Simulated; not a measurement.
**Zr5Zn3 (Zn on 38 % of the Zr sites, one arrangement): core-level shifts**

What do XPS lines of Zr5Zn3 (Zn on 38 % of the Zr sites, one arrangement) look like, site by site?

Calculated with an electronic-structure code; DFT, PBEsol, plane-wave PAW, default files, scalar-relativistic.

Report form: the programs' logs are mostly left out.

**1. The structure**

The cell holds 16 atoms: 10 Zr and 6 Zn. Cell: a = 7.268 Å, b = 7.268 Å, c = 7.894 Å, α = 115.1°, β = 64.9°, γ = 85.5°. It derives from Zr and Zn. How the cell was made: random alloy; site: Zr; solute: Zn; fraction 0.375; sites picked by the rule 'random', which a small cell need not show; lattice typed at the start.

Coordinates:

```cif
data_structure
_symmetry_space_group_name_H-M 'P 1'
_symmetry_Int_Tables_number 1
_cell_length_a 7.2679
_cell_length_b 7.2679
_cell_length_c 7.8942
_cell_angle_alpha 115.092
_cell_angle_beta 64.908
_cell_angle_gamma 85.483
_cell_volume 324.55
loop_
_atom_site_label
_atom_site_type_symbol
_atom_site_fract_x
_atom_site_fract_y
_atom_site_fract_z
_atom_site_occupancy
Zr1 Zr 0.87500 0.62500 0.75000 1
Zr2 Zr 0.37500 0.12500 0.75000 1
Zr3 Zr 0.25000 0.75000 0.50000 1
Zn4 Zn 0.75000 0.25000 0.50000 1
Zn5 Zn 0.62500 0.87500 0.25000 1
Zr6 Zr 0.12500 0.37500 0.25000 1
Zr7 Zr 0.50000 0.50000 0.00000 1
Zr8 Zr 0.00000 0.00000 0.00000 1
Zr9 Zr 0.33333 0.33333 0.50000 1
Zn10 Zn 0.83333 0.83333 0.50000 1
Zr11 Zr 0.70833 0.45833 0.25000 1
Zr12 Zr 0.20833 0.95833 0.25000 1
Zn13 Zn 0.08333 0.58333 0.00000 1
Zn14 Zn 0.58333 0.08333 0.00000 1
Zr15 Zr 0.95833 0.20833 0.75000 1
Zn16 Zn 0.45833 0.70833 0.75000 1
```

**2. Relaxation**

Atoms near a foreign or missing neighbour move off the ideal sites, so they are relaxed first.

Input file input.yaml:

```yaml
crystal:
  lattice:
    - [-4.6225775635, 2.6688464006, 4.9326575858]
    - [-4.6225775635, 2.6688464006, -4.9326575858]
    - [-3.0817183757, -5.3376928013, 4.9326575858]
  atoms:
    - { symbol: Zr, position: [0.875, 0.625, 0.75] }
    - { symbol: Zr, position: [0.375, 0.125, 0.75] }
    - { symbol: Zr, position: [0.25, 0.75, 0.5] }
    - { symbol: Zn, position: [0.75, 0.25, 0.5] }
    - { symbol: Zn, position: [0.625, 0.875, 0.25] }
    - { symbol: Zr, position: [0.125, 0.375, 0.25] }
    - { symbol: Zr, position: [0.5, 0.5, 0.0] }
    - { symbol: Zr, position: [0.0, 0.0, 0.0] }
    - { symbol: Zr, position: [0.3333333333, 0.3333333333, 0.5] }
    - { symbol: Zn, position: [0.8333333333, 0.8333333333, 0.5] }
    - { symbol: Zr, position: [0.7083333333, 0.4583333333, 0.25] }
    - { symbol: Zr, position: [0.2083333333, 0.9583333333, 0.25] }
    - { symbol: Zn, position: [0.0833333333, 0.5833333333, 0.0] }
    - { symbol: Zn, position: [0.5833333333, 0.0833333333, 0.0] }
    - { symbol: Zr, position: [0.9583333333, 0.2083333333, 0.75] }
    - { symbol: Zn, position: [0.4583333333, 0.7083333333, 0.75] }
kpoints:
  mp_grid: { grid: [4, 4, 4] }
scf:
  occupations: { method: fermi_dirac, width: 0.08 }
  n_extra_bands: 16
hamiltonian:
  xc: pbesol
  pseudopotentials: { kind: paw }
output:
  forces: true
relax:
  f_tol: 0.04
  max_steps: 35
  cell: {}
```

Run with:

```
$ dft run input.yaml --threads 4 --pin off --max-ram 14336MiB --backend cpu --events-out ev --progress --plain --runs-dir out
```

Elapsed: 14 min, on 4 threads of Intel Xeon at 2.50GHz (Skylake/Cascade Lake), shared host; peak memory 1.7 GiB; 45 min of CPU time.

The steps of the relaxation:

```tsv
step	energy less that of the first step (eV)	largest force component (eV/Å)	pressure (GPa)	volume (Å³)
1	0.0000	0.9411	-4.05	324.55
2	-0.8343	0.4056	2.21	300.53
3	-1.0535	0.2628	-0.55	308.38
4	-1.2008	0.1945	-0.25	307.54
5	-1.3061	0.1101	0.09	306.54
6	-1.3247	0.1407	-0.21	307.41
7	-1.3446	0.0662	0.11	306.42
8	-1.3477	0.0284	-0.02	306.77
9	-1.3483	0.0224	0.02	306.64
10	-1.3485	0.0138	-0.01	306.73
11*	-1.3457	0.0137	-0.01	306.73
```

Relaxation steps marked * repeat the geometry before them on a plane-wave basis chosen anew for their cell, so energy and pressure can jump there.

```tsv
cell as run	before	after	change
a (Å)	7.268	7.344	+1.1 %
b (Å)	7.268	7.060	-2.9 %
c (Å)	7.894	7.482	-5.2 %
α (°)	115.09	110.80	-3.7 %
β (°)	64.91	64.87	-0.1 %
γ (°)	85.48	81.31	-4.9 %
volume (Å³/atom)	20.28	19.17	-5.5 %
```

The atoms that moved most (Å, as changes of fractional coordinates times the final cell):

```tsv
atom	dx	dy	dz	length
Zn10	-0.028	0.628	-0.118	0.639
Zr2	0.039	0.050	0.496	0.500
Zr12	-0.140	0.357	0.166	0.418
Zr1	0.051	-0.134	-0.386	0.412
Zn14	-0.389	-0.113	0.067	0.411
Zn16	0.302	-0.159	0.007	0.342
Zr11	-0.293	-0.001	-0.130	0.320
Zr8	0.043	-0.233	0.125	0.268
```

Numbers from this step:

```
free energy             : -60973.8123 eV
energy at zero smearing : -60973.6566 eV
smearing term TS        : 0.3115 eV
Fermi energy            : 13.61 eV
symmetry operations     : 1
pressure                : -0.01050 GPa
```

The relaxation ends with a largest force component of 0.014 eV/Å and a pressure of -0.01 GPa.

**3. Valence states**

First the ground state, then the DOS by atom and shell, which the cross sections turn into spectra.

Input file input.yaml:

```yaml
crystal:
  lattice:
    - [-4.8253179481, 2.7633509791, 4.7980484251]
    - [-4.7394066765, 2.5194888085, -4.5855945552]
    - [-3.1419944428, -5.006405034, 4.5867151667]
  atoms:
    - { symbol: Zr, position: [0.8174223488, 0.6633151328, 0.764293361] }
    - { symbol: Zr, position: [0.4306178993, 0.0660525836, 0.7410379046] }
    - { symbol: Zr, position: [0.2366565267, 0.7609201372, 0.5156636055] }
    - { symbol: Zn, position: [0.7426666161, 0.2595022842, 0.5040842489] }
    - { symbol: Zn, position: [0.6265671441, 0.8910220879, 0.25783435] }
    - { symbol: Zr, position: [0.1057271004, 0.3763333031, 0.2633873782] }
    - { symbol: Zr, position: [0.4779682618, 0.4784796793, -0.0047332032] }
    - { symbol: Zr, position: [-0.0162205908, -0.0130930176, 0.0310458648] }
    - { symbol: Zr, position: [0.3298334694, 0.3378704737, 0.5157294216] }
    - { symbol: Zn, position: [0.8962019599, 0.8348555586, 0.4101251159] }
    - { symbol: Zr, position: [0.7057164719, 0.5072497676, 0.2733915547] }
    - { symbol: Zr, position: [0.2727379899, 0.9491322471, 0.2095650337] }
    - { symbol: Zn, position: [0.0816885428, 0.5558309968, -0.027189483] }
    - { symbol: Zn, position: [0.5913105969, 0.1253507206, 0.0482044173] }
    - { symbol: Zr, position: [0.9387624509, 0.1987055136, 0.7486376292] }
    - { symbol: Zn, position: [0.4290098784, 0.6751391979, 0.7489228009] }
kpoints:
  mp_grid: { grid: [6, 6, 6] }
scf:
  occupations: { method: fermi_dirac, width: 0.08 }
  n_extra_bands: 16
hamiltonian:
  xc: pbesol
  pseudopotentials: { kind: paw }
output:
  forces: true
  stress: true
  dos:
    projected: true
    de: 0.05
    e_range: [-30, 12]
    method: { smearing: { sigma: 0.1, scheme: gaussian } }
  eigenstates:
    kpoints:
      - [0.0, 0.0, 0.0]
      - [-0.08333333, -0.08333333, -0.16666667]
      - [-0.16666667, -0.16666667, -0.33333333]
      - [-0.25, -0.25, -0.5]
      - [-0.33333333, -0.33333333, 0.33333333]
      - [-0.41666667, -0.41666667, 0.16666667]
      # [... 22 more points ...]
      - [0.375, 0.375, 0.250001]
      - [0.5, -0.5, 0.166668]
    e_range: [-9.0, 3.0]
    unfold: { supercell_matrix: [[-1, 1, 1], [-1, 1, -1], [-2, -2, 1]] }
```

Wall time 5.6 min (4 threads); peak memory 2.8 GiB; 19 min of CPU time.

Numbers from this step:

| Item | Value |
| --- | --- |
| free energy | -60973.8113 eV |
| energy at zero smearing | -60973.6549 eV |
| smearing term TS | 0.3128 eV |
| pressure | -0.007483 GPa |
| zero of energy | Fermi level |
| share of occupied states in no projected shell | 0.0165 of the occupied states in the window |
| DOS at the Fermi level | 14.77 states/eV/cell |

A(k,E), total over k along the path and E. Zero: Fermi level.

Values in eV⁻¹, 12 rows by 16 columns, each cell a mean:
```
0.92 0.81 0.75 0.72 0.74 0.64 0.68 0.94 0.88 0.92 1.00 0.96 0.81 0.80 0.70 0.55
0.97 0.98 0.78 0.68 0.81 0.92 0.90 1.03 0.98 0.94 1.00 0.93 0.89 1.11 0.92 0.74
0.80 0.85 0.95 0.95 0.83 0.83 0.91 0.79 0.80 0.78 0.64 0.79 0.97 0.96 1.21 1.42
0.63 0.89 1.21 1.18 1.25 1.42 1.22 0.79 0.62 0.57 0.56 0.58 0.85 0.83 0.95 1.23
0.43 0.52 0.56 0.87 0.96 0.79 0.57 0.55 0.42 0.40 0.30 0.37 0.53 0.84 0.86 0.92
0.34 0.23 0.28 0.39 0.32 0.35 0.40 0.29 0.36 0.29 0.26 0.29 0.43 0.46 0.44 0.22
0.20 0.22 0.31 0.23 0.25 0.26 0.24 0.21 0.19 0.32 0.24 0.34 0.43 0.30 0.22 0.19
0.20 0.11 0.22 0.23 0.19 0.19 0.30 0.13 0.20 0.20 0.34 0.35 0.45 0.15 0.13 0.13
0.12 0.30 0.36 0.20 0.18 0.14 0.27 0.26 0.12 0.25 0.66 0.76 0.20 0.16 0.19 0.21
1.67 1.97 1.69 1.66 1.64 1.63 1.64 1.91 1.67 1.87 2.00 1.75 1.64 1.65 1.64 1.64
2.89 2.45 2.28 2.27 2.26 2.26 2.28 2.51 2.89 2.70 2.33 2.28 2.30 2.32 2.30 2.27
0.19 0.11 0.10 0.10 0.10 0.10 0.10 0.12 0.19 0.13 0.10 0.10 0.10 0.10 0.10 0.10
```
Columns: k along the path (Å⁻¹) from 0 to 5.80 (not evenly spaced); rows upwards: E (eV) from -8.7 to 1.97.

Peaks of A(k,E) at the labelled points: for each region the eleven nearest the zero at most, each over 6 % of that point's highest, and the highest may be left out; weight and spread sum the levels within three half widths or 0.3 eV, so near peaks share levels. Peaks of the spectral function, the first 40 of 64 rows:

```tsv
point	weight on	E (eV)	A (1/eV)	weight near the peak	rms spread of levels (eV)
Γ	total	-2.14	0.329	0.18	0.137
Γ	total	-1.82	0.84	0.281	0.058
Γ	total	-1.2	0.786	0.418	0.162
Γ	total	-1.02	0.715	0.408	0.14
Γ	total	-0.48	0.944	0.408	0.139
Γ	total	-0.12	0.841	0.433	0.178
Γ	total	0.34	1.346	0.585	0.11
Γ	total	0.74	1.135	0.534	0.167
Γ	total	1.28	1.162	0.745	0.18
Γ	total	1.5	0.793	0.443	0.116
Γ	total	1.82	1.09	0.281	0
M	total	-1.72	1.297	0.613	0.134
M	total	-1.14	1.931	0.784	0.089
M	total	-0.62	1.597	0.66	0.138
M	total	-0.36	1.187	0.752	0.159
M	total	-0.02	0.936	0.429	0.149
M	total	0.3	0.834	0.386	0.156
M	total	0.54	0.736	0.491	0.181
M	total	0.72	0.839	0.418	0.173
M	total	1.02	0.662	0.342	0.192
M	total	1.3	0.479	0.242	0.189
M	total	1.6	1.045	0.486	0.157
K	total	-1.74	1.078	0.514	0.138
K	total	-1.34	1.585	0.905	0.147
K	total	-0.94	1.361	1.161	0.216
K	total	-0.68	1.648	0.804	0.122
K	total	-0.04	0.984	0.414	0.139
K	total	0.34	1.016	0.613	0.159
K	total	0.58	1.124	0.503	0.138
K	total	0.88	1.134	0.55	0.148
K	total	1.54	0.867	0.378	0.119
K	total	1.88	0.596	0.414	0.193
K	total	2	0.619	0.278	0.113
A	total	-2.12	0.35	0.133	0.085
A	total	-1.22	0.741	0.299	0.11
A	total	-0.86	0.741	0.284	0.105
A	total	-0.28	0.658	0.319	0.169
A	total	0.06	1.007	0.44	0.135
A	total	0.34	1	0.664	0.205
A	total	0.72	1.227	0.712	0.162
```

The DOS has structure finer than the step of the table below, so its rows give means over 1 eV, whole bins alone (the curve runs from -28.9 to 1.73 eV). Peaks (eV: height): total -26.8: 60.9, -7.0: 108, -1.0: 17.5; Zn 3d -7.0: 105; Zr 4d -4.1: 2.63, -1.0: 14.3, 0.7: 13.2; Zr 5s -4.1: 1.34, -3.1: 2.62, -2.8: 2.44, -2.4: 2.48; Zn 4s -6.5: 1.24, -5.8: 1.45, -5.3: 2.15, -4.1: 2.24.

* holds the states left over by the projection beside any projected weight of its own, shared among the starred shells. The DOS by E, zero at the Fermi level; means over each step; 7 of 8 lines; values in states/eV/cell:

```tsv
E (eV)	total	Zn 3d	Zr 4d	Zr 5s	Zn 4s	Zr 5p*	Zn 4p*
-28	0	0	0	0	0	0	0
-27	31.8	0.0165	0.286	0.211	0.116	0	0
-26	28.2	0.0106	0.176	0.0863	0.0209	0	0
-25	0	0	0	0	0	0	0
-24	0	0	0	0	0	0	0
-23	0	0	0	0	0	0	0
-22	0	0	0	0	0	0	0
-21	0	0	0	0	0	0	0
-20	0	0	0	0	0	0	0
-19	0	0	0	0	0	0	0
-18	0	0	0	0	0	0	0
-17	0	0	0	0	0	0	0
-16	0	0	0	0	0	0	0
-15	0	0	0	0	0	0	0
-14	0	0	0	0	0	0	0
-13	0	0	0	0	0	0	0
-12	0	0	0	0	0	0	0
-11	0	0	0	0	0	0	0
-10	0	0	0	0	0	0	0
-9	0	0	0	0	0	0	0
-8	1.28	1.02	0.0361	0.0894	0.132	0.00531	9.7e-4
-7	60.1	57.3	0.896	0.827	0.964	0.107	0.0201
-6	2.37	0.390	0.237	0.720	0.961	0.0575	0.00418
-5	3.56	0.199	0.874	0.793	1.59	0.0945	0.0123
-4	4.43	0.133	1.73	0.975	1.46	0.110	0.0235
-3	5.09	0.0814	2.54	1.85	0.386	0.171	0.0651
-2	11.5	0.155	8.42	1.90	0.298	0.495	0.228
-1	16.0	0.183	13.1	1.09	0.319	0.896	0.449
0	15.2	0.144	12.4	0.840	0.288	1.02	0.533
1	13.4	0.108	11.0	0.616	0.260	0.911	0.499
```

Simulated valence spectra by photon energy, shown to 13 eV, since a deeper line would dwarf them at some energies; the 100 % can be that line's tail at the edge; this run's widths, added to any smearing of the DOS itself: Gaussian 0.15 eV, Lorentzian 0.2 eV plus 0.03 an eV of depth. The intensity by binding energy, zero at the Fermi level; values in % of the maximum within 13 eV:

```tsv
binding energy (eV)	21.2 eV	60 eV	900 eV	1486.7 eV	5950 eV
-1	2.56	0.175	0.374	0.481	1.17
0	47.3	1.26	4.62	6.10	12.7
1	99.7	2.59	9.67	12.8	27.0
2	62.9	1.92	6.52	8.75	22.9
3	23.1	1.20	3.10	4.32	17.0
4	15.5	1.48	2.97	4.11	18.2
5	7.98	2.33	3.24	4.11	16.3
6	5.36	7.72	8.18	8.73	17.3
7	37.9	99.0	99.0	99.0	99.1
8	3.68	8.54	8.63	8.74	10.1
9	0.938	1.87	1.93	2.01	2.85
10	0.473	0.817	0.881	0.960	1.79
11	0.299	0.463	0.531	0.616	1.50
12	-	0.303	0.377	0.470	1.44
```

Maxima picked by a test of local sharpness, so broad peaks and shoulders can be missing; peaks within 0.45 eV of a curve's cut are left out. Valence peaks, by row:

```tsv
photon energy (eV)	binding energy (eV)	height (% of the maximum within 13 eV)	main shell	its share (%)
21.2	7	38.33	Zn 3d	81.11
21.2	4	15.57	Zr 4d	97.28
21.2	1	100	Zr 4d	99.56
60	26.55	11.47	Zr 4p	99.2
60	7	100	Zn 3d	99.74
900	26.55	52.25	Zr 4p	99.53
900	7	100	Zn 3d	98.96
900	1	9.696	Zr 4d	90.56
1487	26.55	107.9	Zr 4p	99.68
1487	7	100	Zn 3d	98.28
1487	4.1	4.211	Zr 4d	40.45
1487	1	12.82	Zr 4d	89.32
5950	26.55	683.6	Zr 4p	99.79
5950	7	100	Zn 3d	89.47
5950	5.3	18.38	Zn 4s	55.95
5950	4.1	18.89	Zn 4s	53.26
5950	1	27.08	Zr 4d	67.06
```

The intensity has structure finer than the step of the table below, so its rows give means over 1 eV, whole bins alone (the curve runs from -28.9 to 1.43 eV). Peaks (eV: height): Zr L-beta2 -1.1: 100.0; Zn L-alpha -7.0: 99.5.

Shapes are the site's partial DOS without matrix elements, which overweights lines from ligand s bands. The intensity by emission energy less the core level's binding energy, zero at the Fermi level; means over each step; values in % of the unpolarised maximum:

```tsv
emission energy less the core level's binding energy (eV)	Zr L-beta2	Zn L-alpha
-28	0.873	0.0601
-27	1.51	0.0809
-26	1.43	0.0843
-25	0.831	0.0775
-24	0.527	0.0820
-23	0.418	0.0910
-22	0.384	0.103
-21	0.382	0.118
-20	0.399	0.136
-19	0.429	0.160
-18	0.472	0.190
-17	0.529	0.230
-16	0.602	0.284
-15	0.696	0.360
-14	0.819	0.471
-13	0.982	0.643
-12	1.21	0.930
-11	1.54	1.46
-10	2.07	2.64
-9	3.06	6.21
-8	5.40	27.2
-7	8.74	83.4
-6	11.0	24.7
-5	17.0	6.25
-4	27.1	2.87
-3	45.9	1.70
-2	78.8	1.29
-1	97.3	1.05
0	64.9	0.675
```

The spectra weight each projected shell by its atomic cross section (Dirac–Hartree–Slater) and angular factor, for unpolarised light with the analyser at 54.7° from the beam. Broadening, on top of any smearing of the DOS itself: a Gaussian of 0.15 eV and a Lorentzian of 0.2 eV plus 0.03 times the binding energy (full widths), Fermi edge at 300 K. Curves are cut 10 eV under the photon energy, above any shell that the free atom's threshold puts out of reach, or at the lower edge of the window: 11.2 eV at 21.2 eV, 28.9 eV at 60 eV, 28.9 eV at 900 eV, 28.9 eV at 1486.7 eV and 28.9 eV at 5950 eV. A star in tables and legends marks shells that hold the states left over by the projection (1.7 % of the filled ones), a stand-in for orbitals that the files don't project on. Dipole terms alone, which is rough above 3 keV; no background, satellites or final-state effects.

Share of each shell in the spectrum's area (%), by photon energy:

```tsv
shell	21.2 eV	60 eV	900 eV	1486.7 eV	5950 eV
Zr 5s	0.1	0.4	0.6	0.9	2.5
Zr 4p	0.0	16.7	43.8	59.8	85.6
Zr 4d	88.6	4.0	10.1	8.7	3.1
Zn 4s	0.1	0.4	0.8	1.1	2.6
Zn 3d	11.0	78.6	44.6	29.3	6.0
```

Cross sections used, in Mb an electron:

```tsv
shell	21.2 eV	60 eV	900 eV	1486.7 eV	5950 eV
Zr 5s	0.033	0.028	5.4e-4	2.2e-4	1.5e-5
Zr 4p	-	0.21	0.0062	0.0024	8.2e-5
Zr 4d	5.5	0.081	0.0023	5.6e-4	4.9e-6
Zn 4s	0.018	0.040	1.0e-3	4.0e-4	2.2e-5
Zn 3d	0.39	0.93	0.006	0.0011	5.4e-6
```

The largest force component on a free atom is 0.021 eV/Å, so the atoms are at rest for these settings too. At the Fermi level the DOS is 14.77 states/eV a cell, and on the broadened curves Zr 4d holds 81 % of the total there.

(Part 1 of 2 ends here.)

[Logs are printed without paths, hosts, clocks, repeated set-up lines and the standing remarks that a program may print on its own settings, such as how far it seeks lower states.]

[Hosts, paths, dates, database ids (printed as entryN), source tags and the programs' standing remarks are cut or masked in the printed files.]

[Maps of the electrostatic potential energy from the program leave out the sawtooth potential of an applied field or a dipole correction, so their vacuum need not be flat; work functions include it.]
